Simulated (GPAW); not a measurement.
## Work function of 1T-MnI2 monolayer at several levels

How far do functional and basis move the work function of 1T-MnI2 monolayer? Where a layer proves gapped, the work function hangs on where the smearing puts the Fermi level, and the band edges take its place.

Calculated with GPAW 26.7.0; GPAW, PAW setups; layer in a repeated cell with vacuum, relaxation of atoms and in-plane cell, in the first sound run; inputs show where later runs differ.

### Step 1. Set-up

The cell holds 3 atoms: 2 I and 1 Mn. Its edges and angles: a = 3.798 Å, b = 3.798 Å, c = 21.253 Å, α = 90.0°, β = 90.0°, γ = 120.0°. Vacuum lies along c.

### Step 2. Relaxation

The atoms are relaxed first, since the surface dipole, and with it the work function, follows the positions of the outer layers.

run.py

```python
import json
import numpy as np
from ase import Atoms
from ase.filters import FrechetCellFilter
from ase.optimize import BFGS
from gpaw import GPAW, PW

slab = Atoms(
    ['I', 'Mn', 'I'],
    positions=[
        [1.89923, 1.09652, 9.00000],
        [0.00000, 0.00000, 10.62672],
        [-0.00000, 2.19304, 12.25344]],
    cell=[[3.79845, 0.0, 0.0], [-1.89923, 3.28956, 0.0], [0.0, 0.0, 21.2534]],
    pbc=[True, True, True],
    magmoms=[0.0, 4.0, 0.0])

slab.calc = GPAW(mode=PW(600), xc='PBE', kpts={'size': (9, 9, 1), 'gamma': True},
                 occupations={'name': 'fermi-dirac', 'width': 0.05}, nbands='160%',
                 convergence={'density': 1e-05}, maxiter=200,
                 symmetry={'tolerance': 1e-3}, txt='slab.txt')
result = {}
# The in-plane cell is free; stress needs a cell that repeats along all three vectors
path = []
opt = BFGS(FrechetCellFilter(slab, mask=[1, 1, 0, 0, 0, 1]), maxstep=0.2)
opt.attach(lambda: path.append((slab.get_potential_energy(), slab.positions.tolist(), slab.get_forces().tolist())))
result['relaxed'] = bool(opt.run(fmax=0.02, steps=45))
result['path'] = path
result['cell'] = slab.cell.tolist()
print('in-plane lattice', slab.cell.cellpar().round(4)[[0, 1, 5]])
energy = slab.get_potential_energy()
fermi = slab.calc.get_fermi_level()
v = slab.calc.get_electrostatic_potential().mean((0, 1)) - fermi
n = slab.calc.get_pseudo_density().mean((0, 1))
L = slab.cell[2, 2]
z = np.arange(len(v)) * L / len(v)
low, high = slab.positions[:, 2].min(), slab.positions[:, 2].max()
below, above = np.interp([low - 6.8, high + 6.8], z, v)
slopes = [np.interp(x, z, np.gradient(v, z)) for x in (low - 6.8, high + 6.8)]
eps = np.array([[slab.calc.get_eigenvalues(k, s) for k in range(len(slab.calc.get_ibz_k_points()))]
                for s in range(slab.calc.get_number_of_spins())]) - fermi
top, bottom = eps[eps < 0].max(), eps[eps > 0].min()
dipole = slab.get_dipole_moment()[2]
print(f'energy {energy:.4f} eV, Fermi level {fermi:.4f} eV, dipole {dipole:.5f} e A')
print(f'potential 6.8 A off the faces, from the Fermi level: lower {below:.4f} eV, upper {above:.4f} eV')
print(f'slope of the potential there: lower {slopes[0]:.5f}, upper {slopes[1]:.5f} eV/A')
print(f'nearest levels on the mesh: {top:.4f} and {bottom:.4f} eV')
print('magnetic moment', round(slab.get_magnetic_moment(), 3))
result.update(energy=energy, fermi=fermi, dipole=dipole, below=below, above=above, slopes=slopes, edges=[top, bottom],
              z=z.tolist(), v=v.tolist(), n=n.tolist(), positions=slab.positions.tolist(),
              forces=slab.get_forces(apply_constraint=False).tolist(), moments=slab.get_magnetic_moments().tolist())
json.dump(result, open('result.json', 'w'))
```

On the command line:

```bash
$ OMP_NUM_THREADS=1 OPENBLAS_NUM_THREADS=1 python run.py
```

The program printed:

```text
Step          Energy          fmax
BFGS:    0      -13.401963        1.993718
BFGS:    1      -13.544411        1.693580
BFGS:    2      -13.897393        0.392108
BFGS:    3      -13.911004        0.218784
BFGS:    4      -13.915048        0.260235
BFGS:    5      -13.920621        0.274861
BFGS:    6      -13.930262        0.238655
BFGS:    7      -13.938967        0.133013
BFGS:    8      -13.942410        0.048568
BFGS:    9      -13.942815        0.009474
in-plane lattice [  4.1662   4.1662 120.    ]
energy -13.9428 eV, Fermi level -2.0101 eV, dipole 0.00063 e A
potential 6.8 A off the faces, from the Fermi level: lower 4.8868 eV, upper 4.8856 eV
slope of the potential there: lower 0.00025, upper 0.00030 eV/A
nearest levels on the mesh: -0.5895 and 0.6176 eV
magnetic moment 5.0
```

Run time: 17 min. Hardware: 1 thread of INTEL XEON PLATINUM 8581C at 2.10GHz (Emerald Rapids), shared host; peak memory 0.64 GiB.

This step gave:

```yaml
dipole_along_the_normal: 6.28e-4 e·Å
levels_nearest_the_fermi_level_on_the_mesh: -0.5895, 0.6176 eV from the Fermi level
site_moments: 0.08030, 4.278, 0.08030 μB
sum_of_the_site_moments: 4.438 μB
```

Table of electrostatic potential energy of an electron (without an applied field's), less the Fermi level, planar mean by z:

| z (Å) | electrostatic potential energy of an electron (without an applied field's), less the Fermi level, planar mean (eV) |
| --- | --- |
| 0.0 | 4.89 |
| 0.5 | 4.89 |
| 1.0 | 4.89 |
| 1.5 | 4.89 |
| 2.0 | 4.89 |
| 2.5 | 4.89 |
| 3.0 | 4.89 |
| 3.5 | 4.89 |
| 4.0 | 4.89 |
| 4.5 | 4.89 |
| 5.0 | 4.89 |
| 5.5 | 4.89 |
| 6.0 | 4.88 |
| 6.5 | 4.85 |
| 7.0 | 4.73 |
| 7.5 | 4.20 |
| 8.0 | 1.95 |
| 8.5 | -5.95 |
| 9.0 | -14.6 |
| 9.5 | -6.33 |
| 10.0 | -2.64 |
| 10.5 | -6.32 |
| 11.0 | -4.35 |
| 11.5 | -3.06 |
| 12.0 | -11.4 |
| 12.5 | -12.0 |
| 13.0 | -1.03 |
| 13.5 | 3.44 |
| 14.0 | 4.55 |
| 14.5 | 4.81 |
| 15.0 | 4.87 |
| 15.5 | 4.88 |
| 16.0 | 4.88 |
| 16.5 | 4.88 |
| 17.0 | 4.88 |
| 17.5 | 4.89 |
| 18.0 | 4.89 |
| 18.5 | 4.89 |
| 19.0 | 4.89 |
| 19.5 | 4.89 |
| 20.0 | 4.89 |
| 20.5 | 4.89 |
| 21.0 | 4.89 |

The pseudo valence density, planar mean oscillates, so the rows of the table below give means over windows of 1 Å about each position, cut where the curve ends. Its maxima inside the range that stand out by 2 % of the span (Å: e/Å³): 8.5: 0.257, 9.5: 0.298, 10.7: 1.17, 11.7: 0.298, 12.8: 0.257. Its minima: 9.0: 0.132, 9.9: 0.266, 11.4: 0.266, 12.2: 0.132.

The pseudo valence density, planar mean by z; means over each step:

| z (Å) | pseudo valence density, planar mean (e/Å³) |
| --- | --- |
| 5 | 3.0e-5 |
| 6 | 5.7e-4 |
| 7 | 0.0109 |
| 8 | 0.136 |
| 9 | 0.207 |
| 10 | 0.469 |
| 11 | 0.681 |
| 12 | 0.222 |
| 13 | 0.179 |
| 14 | 0.0230 |
| 15 | 0.00121 |
| 16 | 6.3e-5 |

Site moment by atom:

| atom | site moment (μB) |
| --- | --- |
| I1 | 0.08 |
| Mn2 | 4.28 |
| I3 | 0.08 |

The relaxation lowered the energy of the cell by 0.543 eV (energies extrapolated to zero smearing; the optimiser's log prints free energies). The largest force left on a free atom is 6.3e-4 eV/Å.

### Step 3. The slab's potential

The work function is the vacuum plateau of the electrostatic potential less the Fermi level; a dipole layer lets the two faces have plateaus of their own.

This step: GPAW, PAW setups; slab in vacuum (GPAW 26.7.0).

The cell differs from the one that the last finished run ended in (c 21.253 → 21.302 Å).

Changes to run.py since step 2:

```diff
@@ -3,4 +3,2 @@
 from ase import Atoms
-from ase.filters import FrechetCellFilter
-from ase.optimize import BFGS
 from gpaw import GPAW, PW
@@ -10,22 +8,15 @@
     positions=[
-        [1.89923, 1.09652, 9.00000],
-        [0.00000, 0.00000, 10.62672],
-        [-0.00000, 2.19304, 12.25344]],
-    cell=[[3.79845, 0.0, 0.0], [-1.89923, 3.28956, 0.0], [0.0, 0.0, 21.2534]],
-    pbc=[True, True, True],
+        [2.08311, 1.20268, 9.00000],
+        [-0.00000, 0.00000, 10.65107],
+        [0.00000, 2.40536, 12.30215]],
+    cell=[[4.1662, 0.0, 0.0], [-2.08311, 3.60804, 0.0], [0.0, 0.0, 21.3021]],
+    pbc=[True, True, False],
     magmoms=[0.0, 4.0, 0.0])
 
-slab.calc = GPAW(mode=PW(600), xc='PBE', kpts={'size': (9, 9, 1), 'gamma': True},
+slab.calc = GPAW(mode=PW(400), xc='PBE', kpts={'size': (9, 9, 1), 'gamma': True},
                  occupations={'name': 'fermi-dirac', 'width': 0.05}, nbands='160%',
                  convergence={'density': 1e-05}, maxiter=200,
+                 poissonsolver={'dipolelayer': 'xy'},
                  symmetry={'tolerance': 1e-3}, txt='slab.txt')
 result = {}
-# The in-plane cell is free; stress needs a cell that repeats along all three vectors
-path = []
-opt = BFGS(FrechetCellFilter(slab, mask=[1, 1, 0, 0, 0, 1]), maxstep=0.2)
-opt.attach(lambda: path.append((slab.get_potential_energy(), slab.positions.tolist(), slab.get_forces().tolist())))
-result['relaxed'] = bool(opt.run(fmax=0.02, steps=45))
-result['path'] = path
-result['cell'] = slab.cell.tolist()
-print('in-plane lattice', slab.cell.cellpar().round(4)[[0, 1, 5]])
 energy = slab.get_potential_energy()
```

The program printed:

```text
energy -13.9275 eV, Fermi level -2.0162 eV, dipole 0.00070 e A
potential 6.8 A off the faces, from the Fermi level: lower 4.8893 eV, upper 4.8823 eV
slope of the potential there: lower -0.00003, upper 0.00003 eV/A
nearest levels on the mesh: -0.5888 and 0.6168 eV
magnetic moment 5.0
```

The job ended after 57 s (1 thread; peak memory 0.31 GiB).

This step gave:

```
dipole along the normal                    : 7.05e-4 e·Å
levels nearest the Fermi level on the mesh : -0.5888, 0.6168 eV from the Fermi level
upper work function                        : 4.882 eV
lower work function                        : 4.889 eV
site moments                               : 0.08022, 4.277, 0.08022 μB
upper ionisation energy                    : 5.471 eV
sum of the site moments                    : 4.437 μB
```

The electrostatic potential energy of an electron (without an applied field's), less the Fermi level, planar mean by z:

z (Å), electrostatic potential energy of an electron (without an applied field's), less the Fermi level, planar mean (eV) and a bar from the least value:
```
        0        4.9 ##############################
        1        4.9 ##############################
        2        4.9 ##############################
        3        4.9 ##############################
        4        4.9 ##############################
        5        4.9 ##############################
        6        4.9 ##############################
        7        4.7 ##############################
        8        2.1 ##########################
        9      -14.5 
       10       -2.6 ##################
       11       -4.6 ###############
       12      -10.9 ######
       13       -1.4 ####################
       14        4.5 #############################
       15        4.9 ##############################
       16        4.9 ##############################
       17        4.9 ##############################
       18        4.9 ##############################
       19        4.9 ##############################
       20        4.9 ##############################
       21        4.9 ##############################
```

The pseudo valence density, planar mean oscillates, so the rows of the table below give means over windows of 1 Å about each position, cut where the curve ends. Its maxima inside the range that stand out by 2 % of the span (Å: e/Å³): 8.5: 0.257, 9.6: 0.296, 10.7: 1.22, 11.7: 0.296, 12.8: 0.257. Its minima: 8.9: 0.131, 9.8: 0.269, 11.5: 0.269, 12.4: 0.131.

The pseudo valence density, planar mean by z; means over each step:

z (Å), pseudo valence density, planar mean (e/Å³) and a bar:
```
        5       0.00 
        6       0.00 
        7       0.01 
        8       0.13 ######
        9       0.21 #########
       10       0.45 ####################
       11       0.70 ##############################
       12       0.23 ##########
       13       0.18 ########
       14       0.03 #
       15       0.00 
       16       0.00
```

The layer is gapped, so the Fermi level lies somewhere inside the gap, set by smearing and numerics, and these work functions are no property of the material; the band edges below the vacuum level are. The potential is flat to 3.2e-5 eV/Å where it is read, so the vacuum is wide enough.

### Step 4. Self-consistent run: xc = "revPBE"

The same geometry under revPBE, to see how far the functional moves the levels against the vacuum.

Changes to run.py since step 3:

```diff
@@ -15,3 +15,3 @@
 
-slab.calc = GPAW(mode=PW(400), xc='PBE', kpts={'size': (9, 9, 1), 'gamma': True},
+slab.calc = GPAW(mode=PW(400), xc='revPBE', kpts={'size': (9, 9, 1), 'gamma': True},
                  occupations={'name': 'fermi-dirac', 'width': 0.05}, nbands='160%',
```

The program printed:

```text
energy -13.3096 eV, Fermi level -1.9063 eV, dipole 0.00070 e A
potential 6.8 A off the faces, from the Fermi level: lower 4.7772 eV, upper 4.7703 eV
slope of the potential there: lower -0.00003, upper 0.00003 eV/A
nearest levels on the mesh: -0.6433 and 0.6706 eV
magnetic moment 5.0
```

Elapsed: 56 s, on 1 thread; peak memory 0.3 GiB.

Numbers from this step:

```
dipole along the normal                    : 7.03e-4 e·Å
levels nearest the Fermi level on the mesh : -0.6433, 0.6706 eV from the Fermi level
upper work function                        : 4.770 eV
lower work function                        : 4.777 eV
site moments                               : 0.07628, 4.295, 0.07628 μB
upper ionisation energy                    : 5.414 eV
sum of the site moments                    : 4.447 μB
```

The electrostatic potential energy of an electron (without an applied field's), less the Fermi level, planar mean by z:

| z (Å) | electrostatic potential energy of an electron (without an applied field's), less the Fermi level, planar mean (eV) |
| --- | --- |
| 0 | 4.77 |
| 1 | 4.78 |
| 2 | 4.78 |
| 3 | 4.78 |
| 4 | 4.78 |
| 5 | 4.78 |
| 6 | 4.77 |
| 7 | 4.63 |
| 8 | 2.05 |
| 9 | -14.6 |
| 10 | -2.68 |
| 11 | -4.70 |
| 12 | -11.0 |
| 13 | -1.52 |
| 14 | 4.42 |
| 15 | 4.75 |
| 16 | 4.77 |
| 17 | 4.77 |
| 18 | 4.77 |
| 19 | 4.77 |
| 20 | 4.77 |
| 21 | 4.77 |

Pseudo valence density, planar mean against z:

| z (Å) | pseudo valence density, planar mean (e/Å³) |
| --- | --- |
| 5.5 | 8.8e-5 |
| 6.0 | 3.8e-4 |
| 6.5 | 0.00164 |
| 7.0 | 0.00702 |
| 7.5 | 0.0313 |
| 8.0 | 0.120 |
| 8.5 | 0.253 |
| 9.0 | 0.142 |
| 9.5 | 0.286 |
| 10.0 | 0.293 |
| 10.5 | 1.03 |
| 11.0 | 0.669 |
| 11.5 | 0.270 |
| 12.0 | 0.239 |
| 12.5 | 0.182 |
| 13.0 | 0.217 |
| 13.5 | 0.0730 |
| 14.0 | 0.0177 |
| 14.5 | 0.00386 |
| 15.0 | 9.2e-4 |
| 15.5 | 2.1e-4 |
| 16.0 | 4.8e-5 |

Force by atom:

| atom | x (eV/Å) | y (eV/Å) | z (eV/Å) | size |
| --- | --- | --- | --- | --- |
| I1 | 0.000 | 0.000 | -0.153 | 0.153 |
| Mn2 | 0.000 | 0.000 | 0.000 | 0.000 |
| I3 | 0.000 | 0.000 | 0.153 | 0.153 |

The highest filled level lies 0.643 eV under the Fermi level, so the ionisation energy from the upper face is 4.770 + 0.643 = 5.414 eV, against 5.471 eV in the base run.

### Step 5. Self-consistent run: xc = "LDA"

The same geometry under LDA, to see how far the functional moves the levels against the vacuum.

Changes to run.py since step 4:

```diff
@@ -15,3 +15,3 @@
 
-slab.calc = GPAW(mode=PW(400), xc='revPBE', kpts={'size': (9, 9, 1), 'gamma': True},
+slab.calc = GPAW(mode=PW(400), xc='LDA', kpts={'size': (9, 9, 1), 'gamma': True},
                  occupations={'name': 'fermi-dirac', 'width': 0.05}, nbands='160%',
```

The program printed:

```text
energy -15.1027 eV, Fermi level -2.3671 eV, dipole 0.00071 e A
potential 6.8 A off the faces, from the Fermi level: lower 5.2219 eV, upper 5.2149 eV
slope of the potential there: lower -0.00003, upper 0.00003 eV/A
nearest levels on the mesh: -0.4355 and 0.4663 eV
magnetic moment 5.0
```

It took 54 s on 1 thread; peak memory 0.29 GiB.

This step gave:

```yaml
dipole_along_the_normal: 7.11e-4 e·Å
levels_nearest_the_fermi_level_on_the_mesh: -0.4355, 0.4663 eV from the Fermi level
upper_work_function: 5.215 eV
lower_work_function: 5.222 eV
site_moments: 0.08621, 4.233, 0.08621 μB
upper_ionisation_energy: 5.650 eV
sum_of_the_site_moments: 4.405 μB
```

The highest filled level lies 0.435 eV under the Fermi level, so the ionisation energy from the upper face is 5.215 + 0.435 = 5.650 eV, against 5.471 eV in the base run.

### Step 6. Self-consistent run: xc = "vdW-DF2"

The same geometry under vdW-DF2, to see how far the functional moves the levels against the vacuum (the van der Waals functionals take revPBE setups).

Changes to run.py since step 5:

```diff
@@ -15,3 +15,3 @@
 
-slab.calc = GPAW(mode=PW(400), xc='LDA', kpts={'size': (9, 9, 1), 'gamma': True},
+slab.calc = GPAW(mode=PW(400), xc='vdW-DF2', kpts={'size': (9, 9, 1), 'gamma': True},
                  occupations={'name': 'fermi-dirac', 'width': 0.05}, nbands='160%',
```

The program printed:

```text
energy -271.0682 eV, Fermi level -2.3350 eV, dipole 0.00070 e A
potential 6.8 A off the faces, from the Fermi level: lower 5.3046 eV, upper 5.2977 eV
slope of the potential there: lower -0.00004, upper 0.00004 eV/A
nearest levels on the mesh: -0.4545 and 0.4896 eV
magnetic moment 5.0
```

Run time: 75 s. Hardware: 1 thread; peak memory 0.52 GiB.

This step gave:

```yaml
dipole_along_the_normal: 7.03e-4 e·Å
levels_nearest_the_fermi_level_on_the_mesh: -0.4545, 0.4896 eV from the Fermi level
upper_work_function: 5.298 eV
lower_work_function: 5.305 eV
site_moments: 0.09998, 4.232, 0.09998 μB
upper_ionisation_energy: 5.752 eV
sum_of_the_site_moments: 4.432 μB
```

The highest filled level lies 0.455 eV under the Fermi level, so the ionisation energy from the upper face is 5.298 + 0.455 = 5.752 eV, against 5.471 eV in the base run.

### Step 7. Self-consistent run: xc = "RPBE"

The same geometry under RPBE, to see how far the functional moves the levels against the vacuum.

Changes to run.py since step 6:

```diff
@@ -15,3 +15,3 @@
 
-slab.calc = GPAW(mode=PW(400), xc='vdW-DF2', kpts={'size': (9, 9, 1), 'gamma': True},
+slab.calc = GPAW(mode=PW(400), xc='RPBE', kpts={'size': (9, 9, 1), 'gamma': True},
                  occupations={'name': 'fermi-dirac', 'width': 0.05}, nbands='160%',
```

The program printed:

```text
energy -13.2634 eV, Fermi level -1.8938 eV, dipole 0.00070 e A
potential 6.8 A off the faces, from the Fermi level: lower 4.7734 eV, upper 4.7665 eV
slope of the potential there: lower -0.00003, upper 0.00003 eV/A
nearest levels on the mesh: -0.6566 and 0.6838 eV
magnetic moment 5.0
```

The job ended after 59 s (1 thread; peak memory 0.3 GiB).

Numbers from this step:

| Property | Result |
| --- | --- |
| levels nearest the Fermi level on the mesh | -0.6566, 0.6838 eV from the Fermi level |
| upper work function | 4.766 eV |
| lower work function | 4.773 eV |
| site moments | 0.07596, 4.298, 0.07596 μB |
| upper ionisation energy | 5.423 eV |
| sum of the site moments | 4.450 μB |

The highest filled level lies 0.657 eV under the Fermi level, so the ionisation energy from the upper face is 4.766 + 0.657 = 5.423 eV, against 5.471 eV in the base run.

### Step 8. OptPBE vdW: xc = "optPBE-vdW"

The same geometry under optPBE-vdW, to see how far the functional moves the levels against the vacuum (the van der Waals functionals take revPBE setups).

Changes to run.py since step 7:

```diff
@@ -15,3 +15,3 @@
 
-slab.calc = GPAW(mode=PW(400), xc='RPBE', kpts={'size': (9, 9, 1), 'gamma': True},
+slab.calc = GPAW(mode=PW(400), xc='optPBE-vdW', kpts={'size': (9, 9, 1), 'gamma': True},
                  occupations={'name': 'fermi-dirac', 'width': 0.05}, nbands='160%',
```

The program printed:

```text
energy -52.9659 eV, Fermi level -2.2249 eV, dipole 0.00070 e A
potential 6.8 A off the faces, from the Fermi level: lower 5.1462 eV, upper 5.1393 eV
slope of the potential there: lower -0.00003, upper 0.00003 eV/A
nearest levels on the mesh: -0.5559 and 0.5870 eV
magnetic moment 5.0
```

The job ended after 80 s (1 thread; peak memory 0.52 GiB).

Numbers from this step:

| Item | Value |
| --- | --- |
| dipole along the normal | 7.02e-4 e·Å |
| levels nearest the Fermi level on the mesh | -0.5559, 0.5870 eV from the Fermi level |
| upper work function | 5.139 eV |
| lower work function | 5.146 eV |
| site moments | 0.08601, 4.272, 0.08601 μB |
| upper ionisation energy | 5.695 eV |
| sum of the site moments | 4.444 μB |

Table of electrostatic potential energy of an electron (without an applied field's), less the Fermi level, planar mean by z:

| z (Å) | electrostatic potential energy of an electron (without an applied field's), less the Fermi level, planar mean (eV) |
| --- | --- |
| 0.0 | 5.14 |
| 0.5 | 5.15 |
| 1.0 | 5.15 |
| 1.5 | 5.15 |
| 2.0 | 5.15 |
| 2.5 | 5.15 |
| 3.0 | 5.15 |
| 3.5 | 5.15 |
| 4.0 | 5.15 |
| 4.5 | 5.15 |
| 5.0 | 5.15 |
| 5.5 | 5.14 |
| 6.0 | 5.14 |
| 6.5 | 5.10 |
| 7.0 | 4.98 |
| 7.5 | 4.45 |
| 8.0 | 2.31 |
| 8.5 | -5.28 |
| 9.0 | -14.4 |
| 9.5 | -6.73 |
| 10.0 | -2.51 |
| 10.5 | -6.11 |
| 11.0 | -4.51 |
| 11.5 | -2.82 |
| 12.0 | -10.8 |
| 12.5 | -12.3 |
| 13.0 | -1.29 |
| 13.5 | 3.50 |
| 14.0 | 4.74 |
| 14.5 | 5.04 |
| 15.0 | 5.12 |
| 15.5 | 5.13 |
| 16.0 | 5.14 |
| 16.5 | 5.14 |
| 17.0 | 5.14 |
| 17.5 | 5.14 |
| 18.0 | 5.14 |
| 18.5 | 5.14 |
| 19.0 | 5.14 |
| 19.5 | 5.14 |
| 20.0 | 5.14 |
| 20.5 | 5.14 |
| 21.0 | 5.14 |

The highest filled level lies 0.556 eV under the Fermi level, so the ionisation energy from the upper face is 5.139 + 0.556 = 5.695 eV, against 5.471 eV in the base run.

[end of part 1 of 2]

[Logs are printed without paths, hosts, clocks, repeated set-up lines and the standing remarks that a program may print on its own settings, such as how far it seeks lower states.]

[Hosts, paths, dates, database ids (printed as entryN), source tags and the programs' standing remarks are cut or masked in the printed files.]
